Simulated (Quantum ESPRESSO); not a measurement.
# Band extrema and thermoelectric coefficients of Ag3SF (invented, antiperovskite type), part 3 of 6

How do electrons and holes move in Ag3SF (invented, antiperovskite type)? Find the band edges, their curvature and the transport coefficients against doping.

Quantum ESPRESSO 7.5; DFT PBEsol, scalar-relativistic, plane waves, GBRV ultrasoft pseudopotentials.

So far, gap on the ground-state mesh (eV): step 3 (relaxing the structure) 1.63. The relaxed cell has a = 4.643 Å (conventional setting).

**4. Ground state**

The self-consistent density of the unstrained cell, on which its band runs build.

The input, scf.in:

```
&control
   calculation = 'scf'
   prefix = 'x'
   outdir = './tmp'
   pseudo_dir = './pseudo'
   tprnfor = .true.
   tstress = .true.
/
&system
   ibrav = 0
   nat = 5
   ntyp = 3
   ecutwfc = 45.0
   ecutrho = 270.0
   occupations = 'smearing'
   smearing = 'mv'
   degauss = 0.02
/
&electrons
   conv_thr = 1.0d-12
   mixing_beta = 0.7
   electron_maxstep = 100
/
ATOMIC_SPECIES
 F      18.9984  F.upf
 S      32.0600  S.upf
 Ag    107.8682  Ag.upf
CELL_PARAMETERS angstrom
     4.643419278    0.000000000    0.000000000
     0.000000000    4.643419278    0.000000000
     0.000000000    0.000000000    4.643419278
ATOMIC_POSITIONS crystal
 F      0.000000000   0.000000000   0.000000000
 S      0.500000000   0.500000000   0.500000000
 Ag     0.500000000   0.500000000   0.000000000
 Ag     0.500000000   0.000000000   0.500000000
 Ag     0.000000000   0.500000000   0.500000000
K_POINTS automatic
 6 6 6 0 0 0
```

The run is started by

```bash
$ OMP_NUM_THREADS=1 mpirun -n 4 pw.x -nk 4 -in scf.in > scf.out
```

The log of the run:

```text
[banner, memory and clock lines left out]
Program PWSCF v.7.5

     Message from routine setup:
     using ibrav=0 with symmetry is DISCOURAGED, use correct ibrav instead

     G-vector sticks info

     bravais-lattice index     =            0
     lattice parameter (alat)  =       8.7748  a.u.
     unit-cell volume          =     675.6321 (a.u.)^3
     number of atoms/cell      =            5
     number of atomic types    =            3
     number of electrons       =        70.00
     number of Kohn-Sham states=           42
     kinetic-energy cutoff     =      45.0000  Ry
     charge density cutoff     =     270.0000  Ry
     scf convergence threshold =      1.0E-12
     mixing beta               =       0.7000
     number of iterations used =            8  plain     mixing
     Exchange-correlation= SLA  PW   PSX  PSC
                           (   1   4  10   8   0   0   0)

     celldm(1)=   8.774791  celldm(2)=   0.000000  celldm(3)=   0.000000
     celldm(4)=   0.000000  celldm(5)=   0.000000  celldm(6)=   0.000000

     crystal axes: (cart. coord. in units of alat)
               a(1) = (   1.000000   0.000000   0.000000 )
               a(2) = (   0.000000   1.000000   0.000000 )
               a(3) = (   0.000000   0.000000   1.000000 )

     reciprocal axes: (cart. coord. in units 2 pi/alat)
               b(1) = (  1.000000  0.000000  0.000000 )
               b(2) = (  0.000000  1.000000  0.000000 )
               b(3) = (  0.000000  0.000000  1.000000 )

     PseudoPot. # 1 for F  read from file:
     ./pseudo/F.upf
     Pseudo is Ultrasoft, Zval =  7.0
     Using radial grid of  799 points,  4 beta functions with:
                l(1) =   0
                l(2) =   0
                l(3) =   1
                l(4) =   1
     Q(r) pseudized with  8 coefficients,  rinner =    0.950   0.950   0.950

     PseudoPot. # 2 for S  read from file:
     ./pseudo/S.upf
     Pseudo is Ultrasoft + core correction, Zval =  6.0
     Using radial grid of  907 points,  6 beta functions with:
                l(1) =   0
                l(2) =   0
                l(3) =   1
                l(4) =   1
                l(5) =   2
                l(6) =   2
     Q(r) pseudized with  8 coefficients,  rinner =    1.300   1.300   1.300
                                                       1.300   1.300

     PseudoPot. # 3 for Ag read from file:
     ./pseudo/Ag.upf
     Pseudo is Ultrasoft + core correction, Zval = 19.0
     Using radial grid of  887 points,  6 beta functions with:
                l(1) =   0
                l(2) =   0
                l(3) =   1
                l(4) =   1
                l(5) =   2
                l(6) =   2
     Q(r) pseudized with  6 coefficients,  rinner =    1.300   1.300   1.300
                                                       1.300   1.300

     atomic species   valence    mass     pseudopotential
     F                 7.00    18.99840     F ( 1.00)
     S                 6.00    32.06000     S ( 1.00)
     Ag               19.00   107.86820     Ag( 1.00)

     48 Sym. Ops., with inversion, found

   Cartesian axes

     site n.     atom                  positions (alat units)
         1        F      tau(   1) = (   0.0000000   0.0000000   0.0000000  )
         2        S      tau(   2) = (   0.5000000   0.5000000   0.5000000  )
         3        Ag     tau(   3) = (   0.5000000   0.5000000   0.0000000  )
         4        Ag     tau(   4) = (   0.5000000   0.0000000   0.5000000  )
         5        Ag     tau(   5) = (   0.0000000   0.5000000   0.5000000  )

     number of k points=    20  Marzari-Vanderbilt smearing, width (Ry)=  0.0200
                       cart. coord. in units 2pi/alat
        k(    1) = (   0.0000000   0.0000000   0.0000000), wk =   0.0092593
        k(    2) = (   0.0000000   0.0000000   0.1666667), wk =   0.0555556
        k(    3) = (   0.0000000   0.0000000   0.3333333), wk =   0.0555556
        k(    4) = (   0.0000000   0.0000000  -0.5000000), wk =   0.0277778
        k(    5) = (   0.0000000   0.1666667   0.1666667), wk =   0.1111111
        k(    6) = (   0.0000000   0.1666667   0.3333333), wk =   0.2222222
        k(    7) = (   0.0000000   0.1666667  -0.5000000), wk =   0.1111111
        k(    8) = (   0.0000000   0.3333333   0.3333333), wk =   0.1111111
        k(    9) = (   0.0000000   0.3333333  -0.5000000), wk =   0.1111111
        k(   10) = (   0.0000000  -0.5000000  -0.5000000), wk =   0.0277778
        k(   11) = (   0.1666667   0.1666667   0.1666667), wk =   0.0740741
        k(   12) = (   0.1666667   0.1666667   0.3333333), wk =   0.2222222
        k(   13) = (   0.1666667   0.1666667  -0.5000000), wk =   0.1111111
        k(   14) = (   0.1666667   0.3333333   0.3333333), wk =   0.2222222
        k(   15) = (   0.1666667   0.3333333  -0.5000000), wk =   0.2222222
        k(   16) = (   0.1666667  -0.5000000  -0.5000000), wk =   0.0555556
        k(   17) = (   0.3333333   0.3333333   0.3333333), wk =   0.0740741
        k(   18) = (   0.3333333   0.3333333  -0.5000000), wk =   0.1111111
        k(   19) = (   0.3333333  -0.5000000  -0.5000000), wk =   0.0555556
        k(   20) = (  -0.5000000  -0.5000000  -0.5000000), wk =   0.0092593

     Dense  grid:    50685 G-vectors     FFT dimensions: (  45,  45,  45)

     Smooth grid:    27609 G-vectors     FFT dimensions: (  40,  40,  40)

     Initial potential from superposition of free atoms

     starting charge      68.4998, renormalised to      70.0000
     Starting wfcs are   47 randomized atomic wfcs

     per-process dynamical memory:    51.7 Mb

     Self-consistent Calculation

     iteration #  1     ecut=    45.00 Ry     beta= 0.70
     Davidson diagonalization with overlap
     ethr =  1.00E-02,  avg # of iterations =  3.0

     total energy              =    -956.53100895 Ry
     estimated scf accuracy    <       4.40868504 Ry

     iteration #  2     ecut=    45.00 Ry     beta= 0.70
     Davidson diagonalization with overlap
     ethr =  6.30E-03,  avg # of iterations =  2.0

     total energy              =    -954.46732062 Ry
     estimated scf accuracy    <      22.41096592 Ry

     iteration #  3     ecut=    45.00 Ry     beta= 0.70
     Davidson diagonalization with overlap
     ethr =  6.30E-03,  avg # of iterations =  2.0

     total energy              =    -958.94058812 Ry
     estimated scf accuracy    <       3.00129353 Ry

     iteration #  4     ecut=    45.00 Ry     beta= 0.70
     Davidson diagonalization with overlap
     ethr =  4.29E-03,  avg # of iterations =  2.0

     total energy              =    -959.13824505 Ry
[...]
estimated scf accuracy    <       0.00208978 Ry

     iteration #  8     ecut=    45.00 Ry     beta= 0.70
     Davidson diagonalization with overlap
     ethr =  2.99E-06,  avg # of iterations =  6.3

     total energy              =    -959.08729740 Ry
     estimated scf accuracy    <       0.00050921 Ry

     iteration #  9     ecut=    45.00 Ry     beta= 0.70
     Davidson diagonalization with overlap
     ethr =  7.27E-07,  avg # of iterations =  1.1

     total energy              =    -959.08724674 Ry
     estimated scf accuracy    <       0.00021751 Ry

     iteration # 10     ecut=    45.00 Ry     beta= 0.70
     Davidson diagonalization with overlap
     ethr =  3.11E-07,  avg # of iterations =  2.0

     total energy              =    -959.08727600 Ry
     estimated scf accuracy    <       0.00000325 Ry

     iteration # 11     ecut=    45.00 Ry     beta= 0.70
     Davidson diagonalization with overlap
     ethr =  4.65E-09,  avg # of iterations =  3.0

     total energy              =    -959.08727134 Ry
     estimated scf accuracy    <       0.00001808 Ry

     iteration # 12     ecut=    45.00 Ry     beta= 0.70
     Davidson diagonalization with overlap
     ethr =  4.65E-09,  avg # of iterations =  2.2

     total energy              =    -959.08727436 Ry
     estimated scf accuracy    <          6.8E-09 Ry

     iteration # 13     ecut=    45.00 Ry     beta= 0.70
     Davidson diagonalization with overlap
     ethr =  9.74E-12,  avg # of iterations =  5.0

     total energy              =    -959.08727437 Ry
     estimated scf accuracy    <          4.1E-09 Ry

     iteration # 14     ecut=    45.00 Ry     beta= 0.70
     Davidson diagonalization with overlap
     ethr =  5.82E-12,  avg # of iterations =  2.0

     total energy              =    -959.08727437 Ry
     estimated scf accuracy    <       0.00000001 Ry

     iteration # 15     ecut=    45.00 Ry     beta= 0.70
     Davidson diagonalization with overlap
     ethr =  5.82E-12,  avg # of iterations =  2.0

     total energy              =    -959.08727437 Ry
     estimated scf accuracy    <          1.5E-10 Ry

     iteration # 16     ecut=    45.00 Ry     beta= 0.70
     Davidson diagonalization with overlap
     ethr =  2.14E-13,  avg # of iterations =  2.5

     total energy              =    -959.08727437 Ry
     estimated scf accuracy    <          7.6E-12 Ry

     iteration # 17     ecut=    45.00 Ry     beta= 0.70
     Davidson diagonalization with overlap
     ethr =  1.00E-13,  avg # of iterations =  1.1

     End of self-consistent calculation

          k = 0.0000 0.0000 0.0000 (  3407 PWs)   bands (ev):

   -82.5468 -82.5443 -82.5443 -46.2637 -46.2637 -46.2637 -45.9789 -45.9789
   -45.9789 -45.9766 -45.9766 -45.9766 -10.9273  -6.2963   3.8470   3.8470
     3.8470   4.3383   4.3383   4.3383   4.5146   4.5146   4.7661   4.7661
     5.0517   5.4166   5.4166   5.4166   5.6761   5.6761   5.6761   5.8580
     7.3088   7.3088   7.3088   9.7714  11.8813  11.8813  15.9186  15.9186
    15.9186  18.1026

          k = 0.0000 0.0000 0.1667 (  3451 PWs)   bands (ev):

   -82.5466 -82.5444 -82.5443 -46.2639 -46.2637 -46.2637 -45.9793 -45.9789
   -45.9789 -45.9769 -45.9769 -45.9768 -10.9261  -6.2156   3.0408   3.6391
     3.6391   3.8609   4.4250   4.4250   4.5181   4.7607   4.8360   5.0478
     5.3998   5.4034   5.4034   5.5141   5.6761   5.8047   5.8786   5.8786
     7.3135   7.3483   7.3483  10.1648  11.9456  12.0555  15.8040  15.8040
    15.9458  17.1568

          k = 0.0000 0.0000 0.3333 (  3451 PWs)   bands (ev):

   -82.5463 -82.5448 -82.5443 -46.2638 -46.2637 -46.2637 -45.9795 -45.9786
   -45.9786 -45.9775 -45.9775 -45.9768 -10.9237  -6.0425   1.9043   3.3705
     3.3705   3.8897   4.4822   4.4822   4.5244   4.7080   5.0120   5.1914
     5.3653   5.3662   5.3662   5.6630   5.6763   5.9637   6.2838   6.2838
     7.3162   7.4207   7.4207  10.5209  12.1041  12.9041  15.3988  15.3988
    15.9564  16.4252

          k = 0.0000 0.0000-0.5000 (  3450 PWs)   bands (ev):

   -82.5460 -82.5451 -82.5443 -46.2638 -46.2636 -46.2636 -45.9794 -45.9782
[...]
15.4681  16.5313

          k = 0.0000 0.1667 0.1667 (  3465 PWs)   bands (ev):

[...]
16.2570  16.5480

          k = 0.0000 0.1667 0.3333 (  3447 PWs)   bands (ev):

[...]
16.0155  16.1472

          k = 0.0000 0.1667-0.5000 (  3438 PWs)   bands (ev):

[...]
16.0325  16.4329

          k = 0.0000 0.3333 0.3333 (  3437 PWs)   bands (ev):

[...]
15.3908  16.1371

          k = 0.0000 0.3333-0.5000 (  3442 PWs)   bands (ev):

[...]
15.2459  16.5626

          k = 0.0000-0.5000-0.5000 (  3468 PWs)   bands (ev):

[...]
14.9010  17.3552

          k = 0.1667 0.1667 0.1667 (  3440 PWs)   bands (ev):

[...]
15.1004  17.2776

          k = 0.1667 0.1667 0.3333 (  3438 PWs)   bands (ev):

[...]
14.9331  17.4506

          k = 0.1667 0.1667-0.5000 (  3458 PWs)   bands (ev):

[...]
15.3115  17.6789

          k = 0.1667 0.3333 0.3333 (  3445 PWs)   bands (ev):

[...]
14.3333  17.6941

          k = 0.1667 0.3333-0.5000 (  3448 PWs)   bands (ev):

[...]
15.4438  17.5012

          k = 0.1667-0.5000-0.5000 (  3432 PWs)   bands (ev):

[...]
15.5109  17.5327

          k = 0.3333 0.3333 0.3333 (  3452 PWs)   bands (ev):

[...]
13.9154  19.0298

          k = 0.3333 0.3333-0.5000 (  3424 PWs)   bands (ev):

[...]
15.7210  17.3304

          k = 0.3333-0.5000-0.5000 (  3452 PWs)   bands (ev):

[...]
1.3818   4.7309   4.7309   4.7593   4.7593   4.8125   4.8262   4.8459
     5.4946   5.5792   5.5905   5.5905   5.6540   6.7896   6.7896   7.0638
     7.9752   8.1169   8.1169  11.2584  12.0326  12.0326  13.6914  15.8357
    15.8357  17.2228

          k =-0.5000-0.5000-0.5000 (  3448 PWs)   bands (ev):

   -82.5451 -82.5451 -82.5451 -46.2879 -46.2518 -46.2518 -45.9876 -45.9876
   -45.9876 -45.9689 -45.9689 -45.9689 -10.9180  -5.1388   0.9886   0.9886
     0.9886   4.7557   4.7557   4.7557   4.7749   4.7749   4.7749   4.8283
     5.5760   5.5760   5.7221   5.7221   5.7221   6.9000   6.9000   6.9000
     8.1135   8.1135   8.1135  11.4747  11.4747  11.4747  15.9645  15.9645
    15.9645  16.9818

     the Fermi energy is     9.2201 ev

!    total energy              =    -959.08727437 Ry
     estimated scf accuracy    <          8.3E-13 Ry
     smearing contrib. (-TS)   =       0.00000007 Ry
     internal energy E=F+TS    =    -959.08727444 Ry

     The total energy is F=E-TS. E is the sum of the following terms:
     one-electron contribution =    -575.66693463 Ry
     hartree contribution      =     309.82420015 Ry
     xc contribution           =    -103.65354453 Ry
     ewald contribution        =    -589.59099543 Ry

     convergence has been achieved in  17 iterations

     Forces acting on atoms (cartesian axes, Ry/au):

     atom    1 type  1   force =     0.00000000    0.00000000    0.00000000
     atom    2 type  2   force =     0.00000000    0.00000000    0.00000000
     atom    3 type  3   force =     0.00000000    0.00000000    0.00000000
     atom    4 type  3   force =     0.00000000    0.00000000    0.00000000
     atom    5 type  3   force =     0.00000000    0.00000000    0.00000000

     Total force =     0.000000     Total SCF correction =     0.000000

     Computing stress (Cartesian axis) and pressure

          total   stress  (Ry/bohr**3)                   (kbar)     P=       -0.02
  -0.00000011   0.00000000   0.00000000           -0.02        0.00        0.00
   0.00000000  -0.00000011   0.00000000            0.00       -0.02        0.00
   0.00000000   0.00000000  -0.00000011            0.00        0.00       -0.02

     XML data file, charge density, pseudopotentials, collected wavefunctions
```

Elapsed: 17 s, on 4 MPI ranks of AMD EPYC 9R14 (Zen 4), shared host; peak memory 0.14 GiB.

At this level the gap is 1.63 eV on the k-mesh of the self-consistent run, which can miss the band edges.

(Continued in part 4 of 6.)

[Launcher and loader lines and one remark on files are left out of these logs.]

[Logs are printed without paths, hosts, clocks, repeated set-up lines and the standing remarks that a program may print on its own settings, such as how far it seeks lower states.]

[Hosts, paths, dates, database ids (printed as entryN), source tags and the programs' standing remarks are cut or masked in the printed files.]
